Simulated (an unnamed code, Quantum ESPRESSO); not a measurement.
# LaSc (Pm-3m): what goes wrong in a phonon run, part 2 of 2

Wanted: the program's answer to mistakes in the inputs for LaSc (Pm-3m).

Quantum ESPRESSO 7.5; DFT PBE, scalar-relativistic, plane waves, SG15 norm-conserving pseudopotentials.

So far. Step 2 (Ground state): The cell stands at 0.001 GPa, close enough for phonons.

The structure was built from a prototype and need not be the compound's stable phase.

### 3. Linear response on the mesh (continued)

Frequencies (cm⁻¹) at each irreducible wavevector; negative means imaginary. Frequencies by wavevector:

| q (fractions) | star | mode 1 | mode 2 | mode 3 | mode 4 | mode 5 | mode 6 |
| --- | --- | --- | --- | --- | --- | --- | --- |
| 0 0 0 | 1 | 6.86 | 6.86 | 6.86 | 165.6 | 165.6 | 165.6 |
| 0 0 -0.5 | 3 | 68.98 | 68.98 | 91.82 | 126.5 | 155.5 | 155.5 |
| 0 -0.5 -0.5 | 3 | 28.92 | 28.92 | 33.15 | 153.1 | 153.1 | 169.3 |
| -0.5 -0.5 -0.5 | 1 | 79.6 | 79.6 | 79.6 | 123.6 | 123.6 | 123.6 |

The acoustic modes at Γ come out as far as 6.9 cm⁻¹ from zero, where they should vanish, a small numerical error.

### 4. Self-consistent run for the response: linear response under a meta-GGA

A fault is put into the input on purpose.

File scf.in:

```
 &control
    calculation='scf',
    prefix='x',
    outdir='./tmp',
    pseudo_dir='./pseudo',
    tprnfor=.true.,
    tstress=.true.,
 /
 &system
    ibrav=1,
    celldm(1)=7.46836612,
    nat=2,
    ntyp=2,
    ecutwfc=60.0,
    input_dft='tpss',
    occupations='smearing',
    smearing='mv',
    degauss=0.02,
 /
 &electrons
    conv_thr=1.0d-10,
    mixing_beta=0.7,
    electron_maxstep=60,
 /
ATOMIC_SPECIES
 La    138.9055  La.upf
 Sc     44.9559  Sc.upf
ATOMIC_POSITIONS crystal
 La     0.000000000   0.000000000   0.000000000
 Sc     0.500000000   0.500000000   0.500000000
K_POINTS automatic
 8 8 8 0 0 0
```

Command:

```sh
$ OMP_NUM_THREADS=1 mpirun -n 4 pw.x -nk 4 -in scf.in > scf.out
```

Output:

```text
[banners, grids, parts of the stress and lines that vanish by symmetry left out]
[banner, memory and clock lines left out]
Program PWSCF v.7.5

[...]
Exchange-correlation= TPSS
                           (   0   0   0   0   0   1   0)
[...]
kinetic-energy cutoff     =      60.0000  Ry
     charge density cutoff     =     240.0000  Ry
     scf convergence threshold =      1.0E-10
[...]
Exchange-correlation= TPSS
                           (   0   0   0   0   0   1   0)
[...]
48 Sym. Ops., with inversion, found
[...]
number of k points=    35  Marzari-Vanderbilt smearing, width (Ry)=  0.0200
[...]
c_bands:  1 eigenvalues not converged
[...]
c_bands:  1 eigenvalues not converged
[...]
c_bands:  1 eigenvalues not converged
[...]
End of self-consistent calculation
[...]
the Fermi energy is    10.4494 ev
!    total energy              =    -155.73705344 Ry
[...]
convergence has been achieved in  32 iterations
[...]
atom    1 type  1   force =     0.00000000    0.00000000    0.00000000
     atom    2 type  2   force =     0.00000000    0.00000000    0.00000000
     Total force =     0.000000     Total SCF correction =     0.000000
[...]
total   stress  (Ry/bohr**3)                   (kbar)     P=       -2.37
[...]
XML data file, charge density with meta-GGA kinetic term, pseudopotentials, collected wavefunctions
```

The program raised no error, yet the settings are not those of a careful run.

The fault: linear response under a meta-GGA; the pressure is -0.2370 GPa against 0.001 GPa in the sound run.

ph.x has no meta-GGA kernel; displaced cells are the way.

### 5. Linear response at Γ: linear response under a meta-GGA

The response is run on the faulty ground state of the step before.

File ph.in:

```
phonons
 &inputph
    prefix='x',
    outdir='./tmp',
    fildyn='b.dyn',
    tr2_ph=1.0d-18,
    alpha_mix(1)=0.4,
    nmix_ph=8,
    niter_ph=50,
 /
0.000000000000 0.000000000000 0.000000000000
```

Command:

```sh
$ OMP_NUM_THREADS=1 mpirun -n 4 ph.x -nk 4 -in ph.in > ph.out
```

Output:

```text
[banner, memory and clock lines left out]
Program PHONON v.7.5

     ./tmp/x.save/

     IMPORTANT: XC functional enforced from input :
     Exchange-correlation= TPSS
                           (   0   0   0   0   0   1   0)
     Any further DFT definition will be discarded
     Please, verify this is what you really want

     G-vector sticks info

     Reading meta-gga kinetic term
     Reading collected, re-writing distributed wavefunctions in ./tmp/

 %%%%%%%%%%%%%%%%%%%%%%%%%%%%%%%%%%%%%%%%%%%%%%%%%%%%%%%%%%%%%%%%%%%%%%%%%%%%%%
     Error in routine phq_readin (1):
     The phonon code with meta-GGA functionals is not yet available
 %%%%%%%%%%%%%%%%%%%%%%%%%%%%%%%%%%%%%%%%%%%%%%%%%%%%%%%%%%%%%%%%%%%%%%%%%%%%%%

     stopping ...
```

The program refused the input: “Error in routine phq_readin (1)”.

The fault: linear response under a meta-GGA.

ph.x has no meta-GGA kernel; displaced cells are the way.

### 6. What came out

```yaml
linear_response_under_a_meta_gga_pw_x: ran to the end; the pressure is -0.2370 GPa against 0.001 GPa in the sound run
linear_response_under_a_meta_gga_ph_x: refused: Error in routine phq_readin (1)
```

**Reading.** An error message ends the chain for linear response under a meta-GGA.

[Host names and launcher messages were left out of these logs when they were recorded.]

[Logs are printed without paths, hosts, clocks, repeated set-up lines and the standing remarks that a program may print on its own settings, such as how far it seeks lower states.]

[Hosts, paths, dates, database ids (printed as entryN), source tags and the programs' standing remarks are cut or masked in the printed files.]
